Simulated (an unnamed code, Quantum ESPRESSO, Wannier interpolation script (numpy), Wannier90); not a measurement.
# Spin Hall response of 2H NiTe2 monolayer, part 2 of 3

Aim: the intrinsic spin Hall conductivity of 2H NiTe2 monolayer and its change with filling.

Quantum ESPRESSO and Wannier90; PBE, plane waves, spinors with spin–orbit coupling; Wannier interpolation.

So far. Step 4 (Self-consistent run): The run, held to time reversal, converged; its Fermi energy lies at 1.91 eV on this program's zero.

## (8) Wannier90

Level of this step: PBE plane-wave DFT on spinors with spin-orbit coupling, PseudoDojo norm-conserving fully relativistic potentials; Wannier functions (Wannier90).

Wannier90 first disentangles the subspace, then fixes the gauge.

w.win reads:

```
num_wann = 28
num_bands = 94
exclude_bands = 1-28
dis_win_max = 18.99
dis_froz_max = 4.37
dis_num_iter = 200
dis_conv_tol = 1e-7
dis_mix_ratio = 0.8
num_iter = 200
conv_tol = 1e-6
conv_window = 4
num_print_cycles = 50
guiding_centres = true
spinors = true
spn_formatted = true
write_u_matrices = true
begin projections
f=0.000000,-0.000000,0.500000:s;d
f=0.333333,0.666667,0.588824:s;p
f=0.333333,0.666667,0.411176:s;p
end projections
begin unit_cell_cart
ang
 3.72739054 0.00000000 0.00000000
 -1.86369527 3.22801490 -0.00000000
 0.00000000 0.00000000 16.39000000
end unit_cell_cart
begin atoms_frac
Ni 0.00000000 -0.00000000 0.50000000
Te 0.33333333 0.66666667 0.58882367
Te 0.33333333 0.66666667 0.41117633
end atoms_frac
mp_grid = 4 4 1
begin kpoints
 0.0000000000 0.0000000000 0.0000000000
 0.0000000000 0.2500000000 0.0000000000
 0.0000000000 0.5000000000 0.0000000000
 ... (the rest of the uniform mesh)
end kpoints
```

On the command line:

```
$ OMP_NUM_THREADS=1 mpirun -n 4 wannier90.x w > wannier90.out
```

The program printed:

```text
[excerpt: banners, tables of k-points and intermediate centres left out]
                                    SYSTEM
                                    ------
                              Lattice Vectors (Ang)
                    a_1     3.727391   0.000000   0.000000
                    a_2    -1.863695   3.228015  -0.000000
                    a_3     0.000000   0.000000  16.390000
                   Unit Cell Volume:     197.20566  (Ang^3)
                        Reciprocal-Space Vectors (Ang^-1)
                    b_1     1.685679   0.973227  -0.000000
                    b_2     0.000000   1.946455   0.000000
                    b_3    -0.000000   0.000000   0.383355
 *----------------------------------------------------------------------------*
 |   Site       Fractional Coordinate          Cartesian Coordinate (Ang)     |
 +----------------------------------------------------------------------------+
 | ni   1   0.00000   0.00000   0.50000   |    0.00000   0.00000   8.19500    |
 | te   1   0.33333   0.66667   0.58882   |   -0.00000   2.15201   9.65082    |
 | te   2   0.33333   0.66667   0.41118   |   -0.00000   2.15201   6.73918    |
 *----------------------------------------------------------------------------*
                                ------------
                                K-POINT GRID
                                ------------
             Grid size =  4 x  4 x  1      Total points =   16
 *---------------------------------- MAIN ------------------------------------*
 |  Number of Wannier Functions               :                28             |
 |  Number of Objective Wannier Functions     :                28             |
[... cut ...]
[... further iterations ...]
    100    -0.143E-02     0.0801783881       37.7690990451       1.48  <-- CONV
    150    -0.154E-03     0.0194837915       37.7434479967       1.71  <-- CONV
    200    -0.598E-04     0.0108340468       37.7370363983       1.94  <-- CONV
 Final State
  WF centre and spread    1  ( -0.000282,  0.004704,  8.195000 )     2.20651664
  WF centre and spread    2  ( -0.000282,  0.004704, -8.194998 )     2.20651717
  WF centre and spread    3  (  0.000029,  0.000195, -8.195000 )     0.61206660
  WF centre and spread    4  (  0.000029,  0.000195, -8.195000 )     0.61206630
  WF centre and spread    5  ( -0.000105, -0.006742, -8.195000 )     0.57244373
  WF centre and spread    6  ( -0.000105, -0.006742,  8.195000 )     0.57244381
  WF centre and spread    7  (  0.000102,  0.006791,  8.195000 )     0.57252650
  WF centre and spread    8  (  0.000102,  0.006791, -8.195000 )     0.57252653
  WF centre and spread    9  (  0.000428, -0.043423, -8.195000 )     0.62610554
  WF centre and spread   10  (  0.000428, -0.043423,  8.195000 )     0.62610549
  WF centre and spread   11  ( -0.000601,  0.038817, -8.195000 )     0.62291768
  WF centre and spread   12  ( -0.000601,  0.038817,  8.195000 )     0.62291755
  WF centre and spread   13  (  0.483184,  2.479996, -6.963254 )     1.69474553
  WF centre and spread   14  (  0.483204,  2.479967, -6.963254 )     1.69474463
  WF centre and spread   15  ( -0.000055,  2.152035, -6.052166 )     1.74502990
  WF centre and spread   16  ( -0.000055,  2.152035, -6.052166 )     1.74502997
  WF centre and spread   17  ( -0.525607,  2.406613, -6.963387 )     1.69479963
  WF centre and spread   18  ( -0.525592,  2.406645, -6.963387 )     1.69479898
  WF centre and spread   19  (  0.042440,  1.569379, -6.963158 )     1.69339616
  WF centre and spread   20  (  0.042405,  1.569376, -6.963158 )     1.69339694
  WF centre and spread   21  (  0.483189,  2.479990,  6.963254 )     1.69474540
  WF centre and spread   22  (  0.483202,  2.479972,  6.963254 )     1.69474453
  WF centre and spread   23  ( -0.000055,  2.152035,  6.052166 )     1.74502983
  WF centre and spread   24  ( -0.000055,  2.152035,  6.052166 )     1.74503008
  WF centre and spread   25  ( -0.525604,  2.406620,  6.963387 )     1.69479953
  WF centre and spread   26  ( -0.525595,  2.406640,  6.963387 )     1.69479886
  WF centre and spread   27  (  0.042433,  1.569378,  6.963158 )     1.69339619
  WF centre and spread   28  (  0.042410,  1.569377,  6.963158 )     1.69339674
  Sum of centres and spreads ( -0.001008, 34.432775,-16.389998 )    37.73703646
         Spreads (Ang^2)       Omega I      =    31.399363122
        ================       Omega D      =     0.011052715
                               Omega OD     =     6.326620561
    Final Spread (Ang^2)       Omega Total  =    37.737036398
 Writing checkpoint file w.chk... done
 *---------------------------------------------------------------------------*
 |                               PLOTTING                                    |
 *---------------------------------------------------------------------------*
 *===========================================================================*
 *===========================================================================*
 All done: wannier90 exiting
```

Read from the output:

- gauge-invariant spread: 31.40 Å²
- diagonal spread: 0.01105 Å²
- off-diagonal spread: 6.327 Å²
- total spread: 37.74 Å²

## (9) Check of the interpolation

Before any sum the model is held against the path.

w.win reads:

```
(the same file with)
geninterp = true
```

On the command line:

```
$ OMP_NUM_THREADS=1 postw90.x w > geninterp.out
```

The program printed:

```text
[excerpt: banners, tables of k-points and intermediate centres left out]
                                    SYSTEM
                                    ------
                              Lattice Vectors (Ang)
                    a_1     3.727391   0.000000   0.000000
                    a_2    -1.863695   3.228015  -0.000000
                    a_3     0.000000   0.000000  16.390000
                   Unit Cell Volume:     197.20566  (Ang^3)
                        Reciprocal-Space Vectors (Ang^-1)
                    b_1     1.685679   0.973227  -0.000000
                    b_2     0.000000   1.946455   0.000000
                    b_3    -0.000000   0.000000   0.383355
 *----------------------------------------------------------------------------*
 |   Site       Fractional Coordinate          Cartesian Coordinate (Ang)     |
 +----------------------------------------------------------------------------+
 | ni   1   0.00000   0.00000   0.50000   |    0.00000   0.00000   8.19500    |
 | te   1   0.33333   0.66667   0.58882   |   -0.00000   2.15201   9.65082    |
 | te   2   0.33333   0.66667   0.41118   |   -0.00000   2.15201   6.73918    |
 *----------------------------------------------------------------------------*
 *-------------------------------- POSTW90 -----------------------------------*
 |  Number of Wannier Functions               :                28             |
 |  Number of electrons per state             :                 1             |
 |  Scissor shift applied to conduction bands :             0.000             |
 |  Number of valence bands                   :       not defined             |
 |  Fermi energy (eV)                         :             0.000             |
 |  Output verbosity (1=low, 5=high)          :                 1             |
[... cut ...]
 *----------------------------------------------------------------------------*
 *----------------------------------------------------------------------------*
 *------------------------Generic Band Interpolation--------------------------*
 |  Compute Properties at given k-points      :                 T             |
 |  Calculate band gradients                  :                 F             |
 |  Write data into a single file             :                 T             |
 *----------------------------------------------------------------------------*
 *---------------------------------- K-MESH ----------------------------------*
 +----------------------------------------------------------------------------+
 |                    Distance to Nearest-Neighbour Shells                    |
 |                    ------------------------------------                    |
 |          Shell             Distance (Ang^-1)          Multiplicity         |
 |          -----             -----------------          ------------         |
 +----------------------------------------------------------------------------+
 | The b-vectors are chosen automatically                                     |
 | The following shells are used:                       1,  2                 |
 +----------------------------------------------------------------------------+
 |                        Shell   # Nearest-Neighbours                        |
 |                        -----   --------------------                        |
 |                          1               2                                 |
 |                          2               6                                 |
 +----------------------------------------------------------------------------+
 | Completeness relation is fully satisfied [Eq. (B1), PRB 56, 12847 (1997)]  |
 +----------------------------------------------------------------------------+
 |                  b_k Vectors (Ang^-1) and Weights (Ang^2)                  |
 |                  ----------------------------------------                  |
 |            No.         b_k(x)      b_k(y)      b_k(z)        w_b           |
 |            ---        --------------------------------     --------        |
 +----------------------------------------------------------------------------+
 |                           b_k Directions (Ang^-1)                          |
 |                           -----------------------                          |
 |            No.           x           y           z                         |
 |            ---        --------------------------------                     |
 +----------------------------------------------------------------------------+
 Reading restart information from file w.chk :
 written on   at 23:18:27 ... done
 *---------------------------------------------------------------------------*
 |                      Generic Band Interpolation routines                  |
 *---------------------------------------------------------------------------*
 |                                All done.                                  |
 *---------------------------------------------------------------------------*
 *===========================================================================*
 *===========================================================================*
 All done: postw90 exiting
```

Wannier model against the run's bands. Electronic bands along the path, in eV, zero at the Fermi level; # counts the bands kept:

```
  point    #15    #16    #17    #18    #19    #20   #21   #22
      Γ   0.66   0.66   1.04   1.04   1.06   1.06  1.79  1.79
halfway  -0.99  -0.99  -0.39  -0.39   0.21   0.21  1.20  1.20
      M  -1.62  -1.62  -1.30  -1.30   1.02   1.02  1.29  1.29
halfway  -1.84  -1.76  -1.20  -1.07   0.08   0.15  1.35  1.38
      K  -1.98  -1.84  -1.14  -0.98  -0.62  -0.54  1.44  1.48
halfway  -1.16  -1.12  -0.83  -0.78   0.16   0.28  0.87  0.92
      Γ   0.66   0.66   1.04   1.04   1.06   1.06  1.79  1.79
```

The same for DFT:

```
point    #15    #16    #17    #18    #19    #20   #21   #22
    Γ   0.66   0.66   1.04   1.04   1.06   1.06  1.79  1.79
    M  -1.62  -1.62  -1.30  -1.30   1.02   1.02  1.29  1.29
    K  -1.98  -1.85  -1.14  -0.98  -0.52  -0.42  1.50  1.53
    Γ   0.66   0.66   1.04   1.04   1.06   1.06  1.79  1.79
```

Numbers from this step:

* miss along the path near the Fermi energy, r.m.s.: 0.0325 eV
* miss along the path near the Fermi energy, largest: 0.1402 eV

[end of part 2 of 3]

[Logs and program files are shortened in this print: banners, set-up blocks, solver, clock and traceback lines can be left out without a mark of their own.]

[Logs are printed without paths, hosts, clocks, repeated set-up lines and the standing remarks that a program may print on its own settings, such as how far it seeks lower states.]

[Hosts, paths, dates, database ids (printed as entryN), source tags and the programs' standing remarks are cut or masked in the printed files.]

[Where a cell is said to come from a database of computed structures, the database is the Materials Project.]

[Lattice constants of own cells that a recipe calls measured were typed without a cited source.]

[This study's Quantum ESPRESSO runs used version 7.5.]
